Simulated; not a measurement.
# From PBE to G0W0: GaN (honeycomb monolayer), part 2 of 2

How far does one-shot GW move the PBE gap of GaN (honeycomb monolayer)?

PBE, then G0W0 on it, plane waves, PAW. Known limits of the many-body steps: not at the basis limit; coarse mesh for a sheet; no spin-orbit coupling.

So far. Step 2 (The PBE band structure): The gap is indirect, with the least direct gap 0.29 eV higher.

### Step 3. The quasiparticle correction

G0W0 replaces the xc potential by the self-energy, built once from these orbitals. Only a window of levels is corrected, while the sums run over the empty bands that the input names. This step takes PAW set soft_1 files.

This step: G0W0 on PBE, plane waves, PAW; PAW set soft_1.

Input file input.yaml:

```yaml
crystal:
  lattice:
    - [3.2065914218, 0.0, 0.0]
    - [-1.6032957109, 2.7769896309, 0.0]
    - [0.0, 0.0, 23.2]
  atoms:
    - { symbol: Ga, position: [0.3333333333, 0.6666666667, 0.5] }
    - { symbol: "N", position: [0.6666666667, 0.3333333333, 0.5] }
  periodic: [true, true, false]
kpoints:
  mp_grid: { grid: [6, 6, 1] }
hamiltonian:
  xc: pbe
  pseudopotentials: { kind: paw, paw: { folder: soft_1 } }
scf:
  occupations: { method: fixed }
  convergence: { dr2_threshold: 1.0e-10 }
gw:
  n_empty_bands: 245
  ecut_chi: 65.0
  qp_bands: [v2, c2]
  qp_kpoints: band_edges
  screening: { model: contour_deformation }
```

Started as:

```sh
dft run input.yaml --threads 4 --pin off --max-ram 17510MiB --backend cpu --events-out ev --progress --plain --runs-dir out
```

Numbers of over 12 decimals in the logs are rounded to 6 here.

Log:

```text
[...]
Crystal: 2 atoms, lattice volume = 206.588 Å³
Basis set: ecut = 420 eV, 4085 PW (Γ)
Bands: 13, of which v1, the nominal top of the filled ones, is band 9 counted from 1 (8 counted from 0)
Symmetry: 12 space group operations
[...]
k-points: 7 of 36 (time reversal used)
[...]
SCF iter   1: F=—  HF=-4170.036658 eV  |F-HF|=—  |Δ(HF+E_count)|=         —  Δρ=6.18e-2  dr2=1.02e1  ethr=3.10e-3  ⟨swp⟩=6.1  Hψ=542  notcnv=0  defer=14
[...]
SCF iter  11: F=-4167.207584 eV  HF=-4167.207584 eV  |F-HF|=6.00e-11  |Δ(HF+E_count)|=  7.42e-10  Δρ=2.09e-7  dr2=7.77e-11  ethr=1.00e-12  ⟨swp⟩=9.0  Hψ=626  notcnv=0
SCF 1 converged in 11 iterations: F = -4167.207584 eV  dr2 = 7.77e-11
[...]
NSCF: frozen V_eff on 7 k-points
G₀W₀ screening: q 1/7
[... further progress lines ...]
SCF converged after 11 iterations
Free energy (F): -4167.207584 eV
[...]
Internal energy: -4167.207584 eV  (E = F + TS)
E sigma→0 (E₀):  -4167.207584 eV
Fermi energy:    -5.287048 eV
[...]
--- Band table (eV; the first three rows and the last of 7) ---
  k-point 0: bands = [... 5 lower, -17.7423, -7.8718, -5.5716, -5.5716, -3.1024, -0.5201 (-0.5238°), -0.1319, 0.6289]
  k-point 1: bands = [... 5 lower, -17.5875, -7.4429, -7.4367, -6.0818, -1.8606, -0.1747 (-0.1761°), 0.5206, 1.0561]
  k-point 2: bands = [... 5 lower, -17.0615, -10.0521, -6.9670, -6.3722, -0.4696, 0.0059, 1.8253, 2.2726]
  k-point 6: bands = [... 5 lower, -16.2023, -10.8404, -9.5425, -5.2870, -0.2061, 2.1340, 3.5956, 4.0779]
  ° read free of the cell's end (the report's vacuum.weakly_bound_levels)
--- G₀W₀: contour deformation, 6 samples at zero and on the imaginary axis and 3 off it, 36 q-points, 245 empty bands' worth ---
  eigenvalues of the whole cell's RPA ε∞ on this k-mesh (on a slab, of 1 + 4πα/V) = 1.1017, 1.8314, 1.8314; static W/v taken at q = 0 is 0.707615
  gw.qp_kpoints: band_edges: 7 of 7 stored k-points solved, in 1 pass; an edge of the gap read off the rows below is read off those points alone
  `?` marks the rows in doubt; gw_qp.tsv's column doubts and the gw_qp event give each row's grounds
    ik  band        ε_KS         Σx   Σc(E_QP)       V_xc       Z   E_QP_lin       E_QP  E_QP is
     0     8     -5.5716   -24.4921     2.9801   -20.6688  0.7523    -6.4352    -6.4148  root
     0     9     -5.5716   -24.4921     2.9801   -20.6688  0.7523    -6.4352    -6.4148  root
     0    10     -3.1024    -8.5962    -2.8082   -12.4582  0.8033    -2.0179    -2.0486  root
     0    11     -0.5201    -2.1763    -1.3745    -4.0969  0.8656     0.0291     0.0260  root
     1     8     -7.4367   -23.2496     3.1584   -19.1080  0.7373    -8.4545    -8.4199  root
     1     9     -6.0818   -23.7879     3.0714   -19.8436  0.7484    -6.9776    -6.9546  root
     1    10     -1.8606    -7.9888    -2.6612   -11.6827  0.8003    -0.7969    -0.8279  root
     1    11     -0.1747    -3.1231    -1.7179    -5.5505  0.8458     0.5426     0.5347  root
     2     8     -6.9670   -22.6319     3.2578   -18.4752  0.7400    -7.8922    -7.8659  root
     2     9     -6.3722   -19.1472     3.1779   -14.9297  0.7290    -7.4524    -7.4117  root
     2    10     -0.4696    -7.7432    -3.2258   -12.1067  0.7907     0.7116     0.6681  root
     2    11      0.0059    -5.8368    -2.9098    -9.7644  0.7903     1.0565     1.0238  root
     3     8     -7.3636   -22.0912     3.3408   -17.8521  0.7363    -8.2891    -8.2619  root
     3     9     -5.6278   -20.4818     3.1514   -16.4098  0.7328    -6.5767    -6.5485  root
     3    10     -0.5097    -5.2783    -3.1908    -9.3604  0.7966     0.4054     0.3816  root
     3    11     -0.0202    -9.1555    -3.6387   -14.0518  0.7843     1.2933     1.2374  root
     4     8     -7.2092   -22.3245     3.2390   -18.1450  0.7381    -8.1802    -8.1496  root
     4     9     -6.6835   -18.7452     3.2293   -14.4402  0.7260    -7.8056    -7.7593  root
     4    10     -0.5209    -6.7730    -2.8674   -10.6783  0.7962     0.5519     0.5170  root
     4    11      0.1198    -5.3251    -2.6206    -8.9371  0.7988     1.1408     1.1112  root
     5     8     -8.2949   -21.2707     3.4750   -16.8234  0.7245    -9.3052    -9.2672  root
     5     9     -5.6766   -20.2897     3.1248   -16.2312  0.7331    -6.6396    -6.6103  root
     5    10     -0.2267    -5.6156    -3.2398    -9.8199  0.7897     0.7670     0.7377  root
     5    11      0.9468    -8.4488    -3.6581   -13.3892  0.7668     2.2938     2.2292  root
     6     8     -9.5425   -20.1224     3.8321   -15.2756  0.6998   -10.6085   -10.5571  root
     6     9     -5.2870   -21.1011     3.1310   -17.1124  0.7339    -6.1680    -6.1447  root
     6    10     -0.2061    -5.2417    -3.4734    -9.6645  0.7885     0.7716     0.7434  root
     6    11      2.1340    -9.4711    -4.3544   -15.2785  0.7390     3.7297     3.5870  root ?
```

The job ended after 30 s (4 threads of Arm Neoverse V2, shared host; peak memory 1.5 GiB).

This step gave:

```yaml
bands_summed: 254
plane_waves_in_the_screening_matrix: 235
q_points_in_the_mesh: 36
g0w0_gap_on_the_mesh: 4.096 eV
k_of_the_valence_top: 0.3333, 0.3333, 0
k_of_the_conduction_bottom: 0, 0, 0
starting_gap_on_the_mesh: 2.185 eV
z_at_the_valence_top: 0.7339
z_at_the_conduction_bottom: 0.8033
least_direct_g0w0_gap_on_the_computed_points: 4.366 eV
```

The gap on the mesh goes from 2.18 eV to 4.10 eV, a correction of +1.91 eV. Between the two edge states, bare exchange in place of the xc potential would open the gap by 7.85 eV, and correlation takes back 5.94 eV.

Limits: finite bands, cutoff and mesh; coarse mesh for a sheet; no spin-orbit coupling. v1 is the top filled band, c1 the lowest empty one. The levels before and after the correction (eV, zero at the valence-band top of each column):

|  | conduction bottom | valence top |
| --- | --- | --- |
| Kohn-Sham | 2.18 | 0.00 |
| G0W0 | 4.10 | 0.00 |

|  | level | occupation | energy (eV) |
| --- | --- | --- | --- |
| Kohn-Sham | Γ v2-v1 | 2 | -0.285 |
| Kohn-Sham | Γ c1 | 0 | 2.185 |
| Kohn-Sham | Γ c2 | 0 | 4.767 |
| Kohn-Sham | (0.333 0.333 0) v2 | 2 | -4.255 |
| Kohn-Sham | (0.333 0.333 0) v1 | 2 | 0.000 |
| Kohn-Sham | (0.333 0.333 0) c1 | 0 | 5.081 |
| Kohn-Sham | (0.333 0.333 0) c2 | 0 | 7.421 |
| G0W0 | Γ v2-v1 | 2 | -0.270 |
| G0W0 | Γ c1 | 0 | 4.096 |
| G0W0 | Γ c2 | 0 | 6.171 |
| G0W0 | (0.333 0.333 0) v2 | 2 | -4.412 |
| G0W0 | (0.333 0.333 0) v1 | 2 | 0.000 |
| G0W0 | (0.333 0.333 0) c1 | 0 | 6.888 |
| G0W0 | (0.333 0.333 0) c2 | 0 | 9.732 |

The parts of the quasiparticle energy at the two band edges (eV; QP = start + Σx + Σc − Vxc):

| run | edge | start | Σx | Σc | Vxc | Z | QP |
| --- | --- | --- | --- | --- | --- | --- | --- |
| G0W0 | valence top | -5.29 | -21.10 | 3.13 | -17.11 | 0.73 | -6.14 |
| G0W0 | conduction bottom | -3.10 | -8.60 | -2.81 | -12.46 | 0.80 | -2.05 |

### Step 4. Spin-orbit coupling

Spin-orbit coupling can split or shift the edges; a non-collinear run measures by how much.

This step: DFT, PBE with spin-orbit coupling, plane waves, PAW; PAW set soft_1.

Input file input.yaml:

```yaml
crystal:
  lattice:
    - [3.2065914218, 0.0, 0.0]
    - [-1.6032957109, 2.7769896309, 0.0]
    - [0.0, 0.0, 23.2]
  atoms:
    - { symbol: Ga, position: [0.3333333333, 0.6666666667, 0.5] }
    - { symbol: "N", position: [0.6666666667, 0.3333333333, 0.5] }
  periodic: [true, true, false]
kpoints:
  mp_grid: { grid: [9, 9, 1] }
  band_path:
    path: [[0.0, 0.0, 0.0], [0.5, 0.0, 0.0], [0.3333333333, 0.3333333333, 0.0]]
    npoints: 1
hamiltonian:
  xc: pbe
  pseudopotentials: { kind: paw_fr, paw: { folder: soft_1 } }
scf:
  occupations: { method: fixed }
  n_extra_bands: 8
magnetization:
  noncollinear: true
  spin_orbit: true
output:
  eigenvalues: true
```

Log:

```text
[...]
non-collinear run that drives no moment, with spin-orbit: no starting moment large enough to seed its density (crystal.atoms[].spin), no starting occupations that ask for one, no magnetisation constraint and no magnetic field, so the semilocal B_xc is pinned to zero
Crystal: 2 atoms, lattice volume = 206.588 Å³
Basis set: ecut = 420 eV, 4085 PW (Γ)
Bands: 26, of which v1, the nominal top of the filled ones, is band 18 counted from 1 (17 counted from 0)
Symmetry: 12 space group operations + 12 with time reversal
[...]
k-points: 12 of 81 (time reversal used)
Projection manifold: j_resolved (fully-relativistic pseudo-atomic orbitals)
[...]
SCF iter   1: F=—  HF=-4170.114823 eV  |F-HF|=—  |Δ(HF+E_count)|=         —  Δρ=6.18e-2  dr2=1.02e1  dr2_m=0.00e0 (ungated)  ethr=3.10e-3  |M|=0.00e0 ∫|m|=0.00e0 μB  |m|>n=0.0e0 m-floor=0.0e0 τ_xc=0.0e0  β_m=0.30  ⟨swp⟩=6.2  Hψ=1643  notcnv=0  defer=48
[...]
SCF iter   8: F=-4167.291901 eV  HF=-4167.291901 eV  |F-HF|=3.10e-8  |Δ(HF+E_count)|=   8.32e-8  Δρ=3.84e-6  dr2=3.73e-8  dr2_m=0.00e0 (ungated)  ethr=5.56e-10  |M|=0.00e0 ∫|m|=0.00e0 μB  |m|>n=0.0e0 m-floor=0.0e0 τ_xc=0.0e0  ⟨swp⟩=25.4  Hψ=2962  notcnv=0
SCF 1 converged in 8 iterations: F = -4167.291901 eV  dr2 = 3.73e-8
[...]
SCF converged after 8 iterations
Magnetization: |M| = 0.0000 μB,  M = (+0.0000, +0.0000, +0.0000) μB
Absolute magnetization: 0.0000 μB (∫|m|)
  site 0: m = (+0.0000, +0.0000, +0.0000) μB, |m| = 0.0000 μB  (R = 0.76 Å)
  site 1: m = (+0.0000, +0.0000, +0.0000) μB, |m| = 0.0000 μB  (R = 0.76 Å)
Free energy (F): -4167.291901 eV
[...]
Internal energy: -4167.291901 eV  (E = F + TS)
E sigma→0 (E₀):  -4167.291901 eV
Fermi energy:    -5.288481 eV
[...]
--- Band table (eV; the first three rows and the last of 12) ---
  k-point 0: bands = [... 14 lower, -5.5841, -5.5841, -5.5723, -5.5723, -3.1054, -3.1054, -0.5216 (-0.5253°), -0.5216 (-0.5253°), ... 4 higher]
  k-point 1: bands = [... 14 lower, -6.5837, -6.5837, -5.8240, -5.8240, -2.3937, -2.3937, -0.3555 (-0.3580°), -0.3555 (-0.3580°), ... 4 higher]
  k-point 2: bands = [... 14 lower, -7.1364, -7.1364, -6.3935, -6.3935, -1.3502, -1.3502, 0.0023 (0.0019°), 0.0023 (0.0019°), ... 4 higher]
  k-point 11: bands = [... 14 lower, -9.5803, -9.5172, -5.2956, -5.2885, -0.2103, -0.2092, 2.1256, 2.1340, ... 4 higher]
  ° read free of the cell's end (the report's vacuum.weakly_bound_levels)
```

Elapsed: 5 s, on 4 threads; peak memory 0.8 GiB.

This step gave:

- gap: 2.183 eV
- valence top at: K
- conduction bottom at: Γ
- least direct gap: 2.467 eV
- cell height: 23.2 Å
- thickness between outer atoms: 0 Å
- ionisation potential (top face): 5.288 eV
- electron affinity (top face): 3.105 eV

The gap is that of PBE.

With spin-orbit coupling the PBE gap goes from 2.186 eV to 2.183 eV, a change of −0.003 eV, read at the same corners and edge points and on the mesh. Added to the G0W0 gap, 4.096 eV, it gives 4.093 eV.

### Step 5. Summary of results

```yaml
pbe_gap: 2.19 eV, indirect
g0w0_gap_on_the_mesh: 4.10 eV, from k = (0.333, 0.333, 0.000) to k = Γ
with_the_spin_orbit_change: 4.09 eV
gw_settings: 6×6×1 mesh, 245 empty bands, screening to 65 eV, PAW set soft_1 files
known_limits: not at the basis limit; coarse mesh for a sheet
```

The correction moves the gap on the mesh from 2.18 eV to 4.10 eV (+1.91 eV): the valence edge shifts by −0.86 eV and the conduction edge by +1.05 eV on the run's own scale; in a sheet such absolute shifts are far from their band limit. Z is 0.73 and 0.80 at the edges, as usual for well-defined quasiparticles. The GW step took 30 s, about 17 times the 1.8 s of the PBE step. The run is at finite bands, cutoff and mesh; with a second rung (110 bands and 36 eV gave 3.99 eV, 254 bands and 65 eV 4.10 eV), a line in one over the bands estimates the limit at 4.17 eV on this mesh. The mesh in the plane is coarse for a sheet; gap and any exciton binding can still move on denser ones.

[Paths, hosts, dates, memory and timing lines, banners, echoed tables and standing remarks are left out of the program output.]

[Logs are printed without paths, hosts, clocks, repeated set-up lines and the standing remarks that a program may print on its own settings, such as how far it seeks lower states.]

[Runs of the session that timed out or met a known fault of the program may be left out.]

[Cells called generated may have been cut or substituted from an entry of the Crystallography Open Database or the Materials Project.]

[Hosts, paths, dates, database ids (printed as entryN), source tags and the programs' standing remarks are cut or masked in the printed files.]
